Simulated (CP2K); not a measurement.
2-carboxyfuran has these distinct O atoms: O1 (bonded to C), O3 (bonded to C and H) and O8 (bonded to 2 C).

```xyz
12

O     2.2506   -0.7209    1.3800
C     1.7146   -0.2362    0.3970
O     2.4276    0.2546   -0.6689
C     0.2797   -0.0930    0.1742
C    -0.4609    0.4167   -0.8674
C    -1.8279    0.2834   -0.4952
C    -1.8280   -0.2981    0.7472
O    -0.5546   -0.5368    1.1766
H     3.3657    0.1197   -0.4229
H    -0.0548    0.8300   -1.7835
H    -2.6993    0.5784   -1.0686
H    -2.6128   -0.5978    1.4314
```

Their partial O K spectra (CP2K XAS_TDP, all-electron GAPW, PBEh(45%), aug-cc-pVDZ, TDA, GW2X-corrected core level, no relativity) are given in random order, each times the number of alike atoms.

Gaussian full width 0.5 eV, oscillator strength per eV, alike atoms added, rows of zeros left out:

| E (eV) | curve 1 | curve 2 | curve 3 |
| --- | --- | --- | --- |
| 531.25 | 0.000 | 0.000 | 0.004 |
| 531.50 | 0.000 | 0.000 | 0.032 |
| 531.75 | 0.000 | 0.000 | 0.065 |
| 532.00 | 0.000 | 0.000 | 0.033 |
| 532.25 | 0.000 | 0.000 | 0.004 |
| 534.00 | 0.001 | 0.000 | 0.000 |
| 534.25 | 0.010 | 0.000 | 0.000 |
| 534.50 | 0.040 | 0.000 | 0.000 |
| 534.75 | 0.039 | 0.000 | 0.000 |
| 535.00 | 0.010 | 0.002 | 0.000 |
| 535.25 | 0.001 | 0.013 | 0.000 |
| 535.50 | 0.000 | 0.021 | 0.001 |
| 535.75 | 0.000 | 0.009 | 0.004 |
| 536.00 | 0.000 | 0.001 | 0.004 |
| 536.25 | 0.000 | 0.005 | 0.001 |
| 536.50 | 0.000 | 0.026 | 0.003 |
| 536.75 | 0.000 | 0.035 | 0.009 |
| 537.00 | 0.000 | 0.011 | 0.008 |
| 537.25 | 0.000 | 0.001 | 0.005 |
| 537.50 | 0.000 | 0.000 | 0.005 |
| 537.75 | 0.000 | 0.000 | 0.003 |
| 538.00 | 0.003 | 0.001 | 0.003 |
| 538.25 | 0.010 | 0.005 | 0.007 |
| 538.50 | 0.012 | 0.012 | 0.011 |
| 538.75 | 0.025 | 0.008 | 0.012 |
| 539.00 | 0.044 | 0.013 | 0.010 |
| 539.25 | 0.056 | 0.033 | 0.011 |
| 539.50 | 0.070 | 0.036 | 0.009 |
| 539.75 | 0.036 | 0.038 | 0.006 |
| 540.00 | 0.013 | 0.030 | 0.004 |
| 540.25 | 0.012 | 0.018 | 0.013 |
| 540.50 | 0.014 | 0.016 | 0.022 |
| 540.75 | 0.011 | 0.017 | 0.013 |
| 541.00 | 0.010 | 0.015 | 0.006 |
| 541.25 | 0.009 | 0.007 | 0.008 |
| 541.50 | 0.005 | 0.006 | 0.009 |
| 541.75 | 0.004 | 0.006 | 0.005 |

Question: Which curve belongs to which atom?

Curve 1: O8 (bonded to 2 C), leading line at 534.62 eV (f = 0.025 an atom), ionisation energy 540.02 eV, term value 5.40 eV. Curve 2: O3 (bonded to C and H), leading line at 535.46 eV (f = 0.011 an atom), ionisation energy 539.80 eV, term value 4.34 eV. Curve 3: O1 (bonded to C), leading line at 531.75 eV (f = 0.035 an atom), ionisation energy 537.68 eV, term value 5.93 eV. The leading line of an atom is its first one with 35 % of the strongest within 2.5 eV of its lowest line over the strength cut. A line lies at the core ionisation energy, which rises as an atom loses charge to its neighbours or to a π system, less the term value, which is large for a low π* or σ* orbital with weight on that atom.

Cost of the run (CP2K, core-level spectrum, PBEh(45%), all-electron, C5H4O3, 12 atoms, basis aug-cc-pVDZ): 67 s of wall time on 2 threads of Arm Neoverse N1, shared host.

[Banner, clock and machine lines of the logs are left out without a mark of their own.]

[Logs are printed without paths, hosts, clocks, repeated set-up lines and the standing remarks that a program may print on its own settings, such as how far it seeks lower states.]

[Hosts, paths, dates, database ids (printed as entryN), source tags and the programs' standing remarks are cut or masked in the printed files.]
